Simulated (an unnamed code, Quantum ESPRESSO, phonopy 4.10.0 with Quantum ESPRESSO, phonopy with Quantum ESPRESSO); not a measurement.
**YBiS3 (Pm-3m): converging finite-displacement phonons**

Aim: how the phonons of YBiS3 (Pm-3m) from displaced cells move with one setting.

Method: DFT LDA, scalar-relativistic, plane waves, PseudoDojo norm-conserving pseudopotentials (first level), in Quantum ESPRESSO 7.5.

The structure was built from a prototype and need not be the compound's stable phase.

### 1. The structure

Symmetry: Pm-3m, No. 221, cubic system. Conventional cell: a = 5.370 Å, b = 5.370 Å, c = 5.370 Å, α = 90.00°, β = 90.00°, γ = 90.00°. Bi has 12 S at 3.80 Å nearest. Y has 6 S at 2.69 Å nearest. Nearest to S lie 2 Y at 2.69 Å. Farther neighbours and most contacts between anions are not listed.

### 2. A first look

A cheap run with smearing and empty bands tells whether the crystal has a gap, which sets the smearing width and the k meshes later on.

This step: DFT LDA, scalar-relativistic, plane waves, PAW; PAW set soft_1 (unnamed code).

Contents of input.yaml:

```yaml
crystal:
  lattice:
    - [5.3704, 0.0, 0.0]
    - [0.0, 5.3704, 0.0]
    - [0.0, 0.0, 5.3704]
  atoms:
    - { symbol: Bi, position: [0.0, 0.0, 0.0] }
    - { symbol: "Y", position: [0.5, 0.5, 0.5] }
    - { symbol: S, position: [0.5, 0.5, 0.0] }
    - { symbol: S, position: [0.5, 0.0, 0.5] }
    - { symbol: S, position: [0.0, 0.5, 0.5] }
kpoints:
  mp_grid: { grid: [4, 4, 4] }
hamiltonian:
  xc: lda
  pseudopotentials: { kind: paw, paw: { folder: soft_1 }, xc_functional: pbe }
scf:
  occupations: { method: gaussian, width: 0.1 }
output:
  forces: true
  stress: true
  eigenvalues: true
```

The run is started by

```sh
$ dft run input.yaml --threads 4 --pin off --max-ram 9216MiB --backend cpu --events-out ev --progress --plain --runs-dir out
```

Numbers of over 12 decimals in the logs are rounded to 6 here.

Log:

```text
Engine: dft, aarch64-unknown-linux-gnu
Pseudopotentials: kind: paw
Pseudopotential: Bi, paw, valence charge 15, recommended cutoff 420 eV (normal), soft_1/Bi.paw
Pseudopotential: Y, paw, valence charge 11, recommended cutoff 420 eV (normal), soft_1/Y.paw
Pseudopotential: S, paw, valence charge 6, recommended cutoff 420 eV (normal), soft_1/S.paw
Functional definition: SPW92
  exchange = slater_x
  correlation = pw_c
Crystal: 5 atoms, lattice volume = 154.889 Å³
Basis set: ecut = 420 eV, 2969 PW (Γ)
Bands: 27, of which v1, the nominal top of the filled ones, is band 22 counted from 1 (21 counted from 0)
Symmetry: 48 space group operations
Space group: Pm-3m (ITA 221), of the structure as read, at distance tolerance 5.4e-5 Å
k-points: 10 of 64
Non-local potential: Bi, projectors of the file, l = 0: 2, l = 1: 2, l = 2: 2, l = 3: 1
Non-local potential: Y, projectors of the file, l = 0: 3, l = 1: 2, l = 2: 2, l = 3: 1
[...]
--- Forces (eV/Å), atoms counted from 1 ---
  atom   1  Bi    -0.00000000     0.00000000    -0.00000000
  atom   2  Y      0.00000000     0.00000000     0.00000000
  atom   3  S      0.00000000     0.00000000    -0.00000000
  atom   4  S     -0.00000000     0.00000000     0.00000000
  atom   5  S      0.00000000     0.00000000     0.00000000
  max |Σ_I F_I| component: 1.16e-29 eV/Å
--- Stress (GPa, compression-positive) ---
       -8.065581      -0.000000      -0.000000
       -0.000000      -8.065581       0.000000
        0.000000       0.000000      -8.065581
  P = ⅓ Tr σ = -8.0656 GPa (-80.656 kbar)
--- Band table (eV; the first three rows and the last of 10) ---
  k-point 0: bands = [... 18 lower, 3.8991, 4.0856, 4.0856, 4.0856, 5.9953, 5.9953, 5.9953, 7.2103, ... 1 higher]
  k-point 1: bands = [... 18 lower, 3.4758, 3.7480, 4.1187, 4.1187, 5.1249, 5.6835, 5.6835, 7.2626, ... 1 higher]
  k-point 2: bands = [... 18 lower, 3.4020, 3.6105, 4.2312, 4.2517, 4.2517, 5.3480, 5.3480, 7.3178, ... 1 higher]
  k-point 9: bands = [... 18 lower, 2.3084, 4.7362, 4.7362, 4.7362, 5.8498, 5.8498, 5.8498, 10.1081, ... 1 higher]
[key lines of the parts left out:]
SCF converged after 10 iterations
Free energy (F): -18443.856452 eV
Fermi energy:    4.477685 eV
```

Elapsed: 0.98 s, on 4 threads of Arm Neoverse V1, shared host; peak memory 0.37 GiB.

Worked out from the results:

```yaml
pressure: -8.066 GPa
volume_per_atom: 30.98 Å³
gap_on_the_k_mesh: 0 eV
```

No gap opens on this mesh, so smearing is kept; the start stands at -8.1 GPa.

### 3. Relaxing the cell, Quantum ESPRESSO LDA

A level has its own equilibrium cell, which is sought here. Plane waves with PseudoDojo NC potentials: the basis doesn't move with the atoms and converges with the cutoff.

This step: DFT LDA, scalar-relativistic, plane waves, PseudoDojo norm-conserving pseudopotentials (Quantum ESPRESSO 7.5).

Contents of relax.py:

```python
import os
import numpy as np
from ase.io import read, write
from ase.calculators.espresso import Espresso, EspressoProfile
from ase.constraints import FixSymmetry
from ase.optimize import BFGS
from ase.filters import FrechetCellFilter

def calculator(label):
    return Espresso(profile=EspressoProfile(command='mpirun -n 4 pw.x -nk 4', pseudo_dir=os.path.abspath('pseudo')), directory=label,
                    pseudopotentials={'Bi': 'Bi.upf', 'Y': 'Y.upf', 'S': 'S.upf'}, kpts=(8, 8, 8),
                    input_data=dict(ecutwfc=81.0, ecutrho=324.0, occupations='smearing', smearing='fd', degauss=0.00735, conv_thr=1e-10,
                                    mixing_beta=0.7, electron_maxstep=200, tprnfor=True, tstress=True))

atoms = read('POSCAR')
atoms.set_constraint(FixSymmetry(atoms, symprec=1e-3))
atoms.calc = calculator('relax')
opt = BFGS(FrechetCellFilter(atoms), trajectory='relax.traj')
if not opt.run(fmax=0.002, steps=80):
    raise RuntimeError('relaxation not converged')
print('cell', atoms.cell.cellpar().round(4), 'volume per atom', round(atoms.get_volume() / len(atoms), 4))
```

Contents of POSCAR:

```
Bi Y  S 
 1.0000000000000000
     5.3704000000000001    0.0000000000000000    0.0000000000000000
     0.0000000000000000    5.3704000000000001    0.0000000000000000
     0.0000000000000000    0.0000000000000000    5.3704000000000001
 Bi  Y   S  
   1   1   3
Direct
  0.0000000000000000  0.0000000000000000  0.0000000000000000
  0.4999999999999999  0.4999999999999999  0.4999999999999999
  0.4999999999999999  0.4999999999999999  0.0000000000000000
  0.4999999999999999  0.0000000000000000  0.4999999999999999
  0.0000000000000000  0.4999999999999999  0.4999999999999999
```

The run is started by

```sh
$ python relax.py
```

Log:

```text

```

The run was cut off at its time limit.

No relaxed cell came of it, so the runs below take the starting cell.

### 4. Displaced cells, cutoff 25 Ry

At the zone centre all cells move alike, so single atoms of the unit cell are moved, by 0.02 Å along the few directions that symmetry leaves unlike. No relaxation ended before, so this is the starting cell.

Contents of forces.py:

```python
import os
import numpy as np
from ase.io import read, write
from ase.calculators.espresso import Espresso, EspressoProfile
from glob import glob

def calculator(label):
    return Espresso(profile=EspressoProfile(command='mpirun -n 4 pw.x -nk 4', pseudo_dir=os.path.abspath('pseudo')), directory=label,
                    pseudopotentials={'Bi': 'Bi.upf', 'Y': 'Y.upf', 'S': 'S.upf'}, kpts=(8, 8, 8),
                    input_data=dict(ecutwfc=25.0, ecutrho=100.0, occupations='smearing', smearing='fd', degauss=0.00735, conv_thr=1e-10,
                                    mixing_beta=0.7, electron_maxstep=200, tprnfor=True, tstress=False))

forces = []
for name in sorted(glob('POSCAR-*')):
    atoms = read(name, format='vasp')
    atoms.calc = calculator(name.replace('POSCAR', 'disp'))
    forces.append(atoms.get_forces())
    print(name, 'energy', round(atoms.get_potential_energy(), 6), 'eV  largest force', round(float(abs(forces[-1]).max()), 5), 'eV/A', flush=True)
np.save('forces.npy', np.array(forces))
```

POSCAR is that of step 3.

Contents of displace.py:

```python
import phonopy
from phonopy.interface.calculator import read_crystal_structure, write_supercells_with_displacements

cell, info = read_crystal_structure('POSCAR', interface_mode='vasp')
ph = phonopy.Phonopy(cell, supercell_matrix=[1, 1, 1], primitive_matrix='P')
ph.generate_displacements(distance=0.02)
write_supercells_with_displacements('vasp', ph.supercell, ph.supercells_with_displacements)
ph.save('phonopy_disp.yaml')
print(len(ph.supercells_with_displacements), 'displaced supercells of', len(ph.supercell), 'atoms')
```

The run is started by

```sh
$ python displace.py
$ python forces.py
```

Log:

```text
POSCAR-001 energy -4201.541921 eV  largest force 0.0985 eV/A
POSCAR-002 energy -4201.539891 eV  largest force 0.12044 eV/A
POSCAR-003 energy -4201.540385 eV  largest force 0.11035 eV/A
```

The largest force components lie between 0.099 and 0.12 eV/Å.

### 5. Force constants by phonopy, cutoff 25 Ry

Forces over shifts give the constants, symmetry fills in the rest, and the drift of the forces is removed so that the acoustic modes vanish at Γ.

Contents of phonons.py:

```python
import numpy as np
import phonopy

ph = phonopy.load('phonopy_disp.yaml', produce_fc=False, is_nac=False)
f = np.load('forces.npy')
ph.forces = f - f.mean(axis=1, keepdims=True)
ph.produce_force_constants()
ph.symmetrize_force_constants()
ph.run_qpoints([[0, 0, 0]])
print('THz', np.round(ph.qpoints.frequencies[0], 3))
ph.set_irreps([0, 0, 0], degeneracy_tolerance=0.05)
ph.show_irreps()
```

The run is started by

```sh
$ python phonons.py
```

Log:

```text
THz [-4.647 -4.647 -4.647 -4.598 -4.598 -4.598 -0.    -0.    -0.     1.462
  1.462  1.462  8.584  8.584  8.584]

-------------------------------
  Irreducible representations
-------------------------------
q-point: [0. 0. 0.]
Point group: m-3m
Point group at q-point: m-3m

Original rotation matrices:

     1         2         3         4         5         6
 --------  --------  --------  --------  --------  --------
  1  0  0  -1  0  0   0 -1  0   0  1  0  -1  0  0   1  0  0
  0  1  0   0 -1  0   1  0  0  -1  0  0   0 -1  0   0  1  0
  0  0  1   0  0 -1   0  0  1   0  0 -1   0  0  1   0  0 -1

     7         8         9        10        11        12
 --------  --------  --------  --------  --------  --------
  0  1  0   0 -1  0   1  0  0  -1  0  0   0 -1  0   0  1  0
 -1  0  0   1  0  0   0 -1  0   0  1  0  -1  0  0   1  0  0
  0  0  1   0  0 -1   0  0 -1   0  0  1   0  0 -1   0  0  1

    13        14        15        16        17        18
 --------  --------  --------  --------  --------  --------
 -1  0  0   1  0  0   0  1  0   0 -1  0   0  0  1   0  0 -1
  0  1  0   0 -1  0   1  0  0  -1  0  0   1  0  0  -1  0  0
  0  0 -1   0  0  1   0  0 -1   0  0  1   0  1  0   0 -1  0

    19        20        21        22        23        24
 --------  --------  --------  --------  --------  --------
  0  0  1   0  0 -1   0  0  1   0  0 -1   0  0  1   0  0 -1
  0 -1  0   0  1  0  -1  0  0   1  0  0   0  1  0   0 -1  0
  1  0  0  -1  0  0   0 -1  0   0  1  0  -1  0  0   1  0  0

    25        26        27        28        29        30
 --------  --------  --------  --------  --------  --------
  0  0 -1   0  0  1   0  0 -1   0  0  1   0  0 -1   0  0  1
  1  0  0  -1  0  0   0 -1  0   0  1  0  -1  0  0   1  0  0
  0 -1  0   0  1  0  -1  0  0   1  0  0   0  1  0   0 -1  0

    31        32        33        34        35        36
 --------  --------  --------  --------  --------  --------
  0  0 -1   0  0  1   0  1  0   0 -1  0   1  0  0  -1  0  0
[...]
37        38        39        40        41        42
 --------  --------  --------  --------  --------  --------
[...]
43        44        45        46        47        48
 --------  --------  --------  --------  --------  --------
[...]
Transformation matrix:

 1.000  0.000  0.000
 0.000  1.000  0.000
 0.000  0.000  1.000

Rotation matrices after transformation matrix:

     E         i        C4        S4       C4^2       sgh
 --------  --------  --------  --------  --------  --------
[...]
C4        S4       C4^2       sgh       C2        sgd
 --------  --------  --------  --------  --------  --------
[...]
C4^2       sgh       C2        sgd       C3        S6
 --------  --------  --------  --------  --------  --------
[...]
C2        sgd       C3        S6        C4        S4
 --------  --------  --------  --------  --------  --------
[...]
C3        S6        C2        sgd       C3        S6
 --------  --------  --------  --------  --------  --------
[...]
C4        S4        C3        S6        C4        S4
 --------  --------  --------  --------  --------  --------
[...]
0  1  0   0 -1  0   0  0  1   0  0 -1   0  0  1   0  0 -1
  1  0  0  -1  0  0   1  0  0  -1  0  0   0 -1  0   0  1  0

    C3        S6        C2        sgd       C3        S6
 --------  --------  --------  --------  --------  --------
  0 -1  0   0  1  0  -1  0  0   1  0  0   0 -1  0   0  1  0
  0  0  1   0  0 -1   0  0  1   0  0 -1   0  0 -1   0  0  1
 -1  0  0   1  0  0   0  1  0   0 -1  0   1  0  0  -1  0  0

    C2        sgd       C3        S6        C4        S4
 --------  --------  --------  --------  --------  --------
 -1  0  0   1  0  0   0  1  0   0 -1  0   1  0  0  -1  0  0
  0  0 -1   0  0  1   0  0 -1   0  0  1   0  0 -1   0  0  1
  0 -1  0   0  1  0  -1  0  0   1  0  0   0  1  0   0 -1  0

Character table:

  1 (  -4.647): Not found. Try adjusting tolerance value in IRREPS.
    ( 6,   0.0) ( 6, 180.0) ( 0,   0.0) ( 0,   0.0) ( 2, 180.0) ( 2,   0.0)
    ( 0,   0.0) ( 0,   0.0) ( 2, 180.0) ( 2,   0.0) ( 0,   0.0) ( 0,   0.0)
    ( 2, 180.0) ( 2,   0.0) ( 0,   0.0) ( 0,   0.0) ( 0,   0.0) ( 0,   0.0)
    ( 0,   0.0) ( 0,   0.0) ( 0,   0.0) ( 0,   0.0) ( 0,   0.0) ( 0,   0.0)
    ( 0,   0.0) ( 0,   0.0) ( 0,   0.0) ( 0,   0.0) ( 0,   0.0) ( 0,   0.0)
    ( 0,   0.0) ( 0,   0.0) ( 0,   0.0) ( 0,   0.0) ( 0,   0.0) ( 0,   0.0)
    ( 0,   0.0) ( 0,   0.0) ( 0,   0.0) ( 0,   0.0) ( 0,   0.0) ( 0,   0.0)
    ( 0,   0.0) ( 0,   0.0) ( 0,   0.0) ( 0,   0.0) ( 0,   0.0) ( 0,   0.0)

  7 (  -0.000): T1u
    ( 3,   0.0) ( 3, 180.0) ( 1,   0.0) ( 1, 180.0) ( 1, 180.0) ( 1,   0.0)
    ( 1,   0.0) ( 1, 180.0) ( 1, 180.0) ( 1,   0.0) ( 1, 180.0) ( 1,   0.0)
    ( 1, 180.0) ( 1,   0.0) ( 1, 180.0) ( 1,   0.0) ( 0,   0.0) ( 0,   0.0)
    ( 1, 180.0) ( 1,   0.0) ( 0,   0.0) ( 0,   0.0) ( 1,   0.0) ( 1, 180.0)
    ( 0,   0.0) ( 0,   0.0) ( 1, 180.0) ( 1,   0.0) ( 0,   0.0) ( 0,   0.0)
    ( 1,   0.0) ( 1, 180.0) ( 0,   0.0) ( 0,   0.0) ( 1,   0.0) ( 1, 180.0)
    ( 0,   0.0) ( 0,   0.0) ( 1, 180.0) ( 1,   0.0) ( 0,   0.0) ( 0,   0.0)
    ( 1, 180.0) ( 1,   0.0) ( 0,   0.0) ( 0,   0.0) ( 1,   0.0) ( 1, 180.0)

 10 (   1.462): T1u
[...]
13 (   8.584): T1u
    ( 3,   0.0) ( 3, 180.0) ( 1,   0.0) ( 1, 180.0) ( 1, 180.0) ( 1,   0.0)
    ( 1,   0.0) ( 1, 180.0) ( 1, 180.0) ( 1,   0.0) ( 1, 180.0) ( 1,   0.0)
    ( 1, 180.0) ( 1,   0.0) ( 1, 180.0) ( 1,   0.0) ( 0,   0.0) ( 0,   0.0)
    ( 1, 180.0) ( 1,   0.0) ( 0,   0.0) ( 0,   0.0) ( 1,   0.0) ( 1, 180.0)
    ( 0,   0.0) ( 0,   0.0) ( 1, 180.0) ( 1,   0.0) ( 0,   0.0) ( 0,   0.0)
    ( 1,   0.0) ( 1, 180.0) ( 0,   0.0) ( 0,   0.0) ( 1,   0.0) ( 1, 180.0)
    ( 0,   0.0) ( 0,   0.0) ( 1, 180.0) ( 1,   0.0) ( 0,   0.0) ( 0,   0.0)
    ( 1, 180.0) ( 1,   0.0) ( 0,   0.0) ( 0,   0.0) ( 1,   0.0) ( 1, 180.0)
```

Numbers from this step:

```yaml
highest_optical_zone_centre_mode_no_lo_to_term: 286.3 cm⁻¹
lowest_optical_zone_centre_mode: -155.0 cm⁻¹
```

No LO-TO term; unit eigenvectors of the mass-weighted matrix. Modes at Γ, with each element's share of the kinetic energy (negative means imaginary):

```
mode  frequency (cm⁻¹)  Bi %  Y %  S %
   1            -155.0    29    0   71
   2            -155.0    29    0   71
   3            -155.0    29    0   71
   4            -153.4     0    0  100
   5            -153.4     0    0  100
   6            -153.4     0    0  100
   7               0.0    53   23   24
   8               0.0    53   23   24
   9               0.0    53   23   24
  10              48.8    18   59   22
  11              48.8    18   59   22
  12              48.8    18   59   22
  13             286.3     0   18   82
  14             286.3     0   18   82
  15             286.3     0   18   82
```

Displacements in mode 1 (-155.0 cm⁻¹), the largest set to 1:
```
Bi1 -0.35  0.00  0.00
Y2   0.04  0.00  0.00
S3   1.00  0.00  0.00
S4   1.00  0.00  0.00
S5   0.20  0.00  0.00
```

Displacements in mode 12 (48.8 cm⁻¹), the largest set to 1:
```
Bi1 -0.36  0.00 -0.05
Y2   1.00  0.01  0.13
S3  -0.54  0.00  0.08
S4  -0.54  0.00 -0.07
S5   0.67  0.00 -0.07
```

The lowest optical mode at Γ is imaginary, 155i cm⁻¹.

### 6. Forces on displaced atoms, cutoff 37 Ry

The cutoff sets the plane-wave basis or, with atomic orbitals, the real-space grid on which the energy ripples as atoms move; second derivatives magnify both errors, so it is scanned. No relaxation ended before, so this is the starting cell.

Changes to forces.py since step 4:

```diff
@@ -9,3 +9,3 @@
                     pseudopotentials={'Bi': 'Bi.upf', 'Y': 'Y.upf', 'S': 'S.upf'}, kpts=(8, 8, 8),
-                    input_data=dict(ecutwfc=25.0, ecutrho=100.0, occupations='smearing', smearing='fd', degauss=0.00735, conv_thr=1e-10,
+                    input_data=dict(ecutwfc=37.0, ecutrho=148.0, occupations='smearing', smearing='fd', degauss=0.00735, conv_thr=1e-10,
                                     mixing_beta=0.7, electron_maxstep=200, tprnfor=True, tstress=False))
```

POSCAR is that of step 4.

displace.py is that of step 4.

The run is started by

```sh
$ python displace.py
$ python forces.py
```

Log:

```text
POSCAR-001 energy -4240.609229 eV  largest force 0.08674 eV/A
POSCAR-002 energy -4240.607314 eV  largest force 0.12089 eV/A
POSCAR-003 energy -4240.60777 eV  largest force 0.11086 eV/A
```

The largest force components lie between 0.087 and 0.12 eV/Å.

### 7. Force constants by phonopy, cutoff 37 Ry

phonons.py is that of step 5.

The run is started by

```sh
$ python phonons.py
```

Log:

```text
THz [-4.277 -4.277 -4.277 -4.264 -4.264 -4.264 -0.    -0.     0.     1.504
  1.504  1.504  8.605  8.605  8.605]

-------------------------------
  Irreducible representations
-------------------------------
q-point: [0. 0. 0.]
Point group: m-3m
Point group at q-point: m-3m

Original rotation matrices:

     1         2         3         4         5         6
 --------  --------  --------  --------  --------  --------
  1  0  0  -1  0  0   0 -1  0   0  1  0  -1  0  0   1  0  0
  0  1  0   0 -1  0   1  0  0  -1  0  0   0 -1  0   0  1  0
  0  0  1   0  0 -1   0  0  1   0  0 -1   0  0  1   0  0 -1

     7         8         9        10        11        12
 --------  --------  --------  --------  --------  --------
[...]
13        14        15        16        17        18
 --------  --------  --------  --------  --------  --------
[...]
37        38        39        40        41        42
[...]
43        44        45        46        47        48
[...]
Transformation matrix:

 1.000  0.000  0.000
 0.000  1.000  0.000
[...]
C2        sgd       C3        S6        C4        S4
[...]
C3        S6        C2        sgd       C3        S6
[...]
C4        S4        C3        S6        C4        S4
[...]
C3        S6        C2        sgd       C3        S6
 --------  --------  --------  --------  --------  --------
[...]
C2        sgd       C3        S6        C4        S4
 --------  --------  --------  --------  --------  --------
[...]
0  0 -1   0  0  1   0  0 -1   0  0  1   0  0 -1   0  0  1
  0 -1  0   0  1  0  -1  0  0   1  0  0   0  1  0   0 -1  0

Character table:

  1 (  -4.277): Not found. Try adjusting tolerance value in IRREPS.
    ( 6,   0.0) ( 6, 180.0) ( 0,   0.0) ( 0,   0.0) ( 2, 180.0) ( 2,   0.0)
    ( 0,   0.0) ( 0,   0.0) ( 2, 180.0) ( 2,   0.0) ( 0,   0.0) ( 0,   0.0)
    ( 2, 180.0) ( 2,   0.0) ( 0,   0.0) ( 0,   0.0) ( 0,   0.0) ( 0,   0.0)
[...]
7 (  -0.000): T1u
[...]
10 (   1.504): T1u
[...]
13 (   8.605): T1u
[...]
( 0,   0.0) ( 0,   0.0) ( 1, 180.0) ( 1,   0.0) ( 0,   0.0) ( 0,   0.0)
    ( 1, 180.0) ( 1,   0.0) ( 0,   0.0) ( 0,   0.0) ( 1,   0.0) ( 1, 180.0)
```

The highest optical mode goes from 286.3 cm⁻¹ in the first run to 287.0 cm⁻¹ in the same cell.

### 8. The two compared: Quantum ESPRESSO LDA PseudoDojo 25 and Quantum ESPRESSO LDA PseudoDojo 37

Modes are matched by rank at each shared wavevector, so modes of unlike symmetry can be paired where their order differs.

Numbers from this step:

```
root-mean-square difference : 8.35 cm⁻¹
largest difference          : 12.33 cm⁻¹
```

Mode numbers are those of the first run; the acoustic modes at Γ are left out. Frequencies side by side, by row:

```
q (reciprocal lattice)  mode  Quantum ESPRESSO LDA PseudoDojo 25 (cm⁻¹)  Quantum ESPRESSO LDA PseudoDojo 37 (cm⁻¹)
                 0 0 0     1                                       -155                                     -142.7
                 0 0 0     2                                       -155                                     -142.7
                 0 0 0     3                                       -155                                     -142.7
                 0 0 0     4                                     -153.4                                     -142.2
                 0 0 0     5                                     -153.4                                     -142.2
                 0 0 0     6                                     -153.4                                     -142.2
                 0 0 0    10                                      48.78                                      50.16
                 0 0 0    11                                      48.78                                      50.16
                 0 0 0    12                                      48.78                                      50.16
                 0 0 0    13                                      286.3                                        287
                 0 0 0    14                                      286.3                                        287
                 0 0 0    15                                      286.3                                        287
```

The largest difference on the solved modes is 12.3 cm⁻¹, 4.3 % of the first level's highest frequency, between 155i and 143i cm⁻¹ as paired by rank.

(Continued in part 2 of 2.)

[Host names and launcher messages were left out of these logs when they were recorded.]

[Logs are printed without paths, hosts, clocks, repeated set-up lines and the standing remarks that a program may print on its own settings, such as how far it seeks lower states.]

[Hosts, paths, dates, database ids (printed as entryN), source tags and the programs' standing remarks are cut or masked in the printed files.]
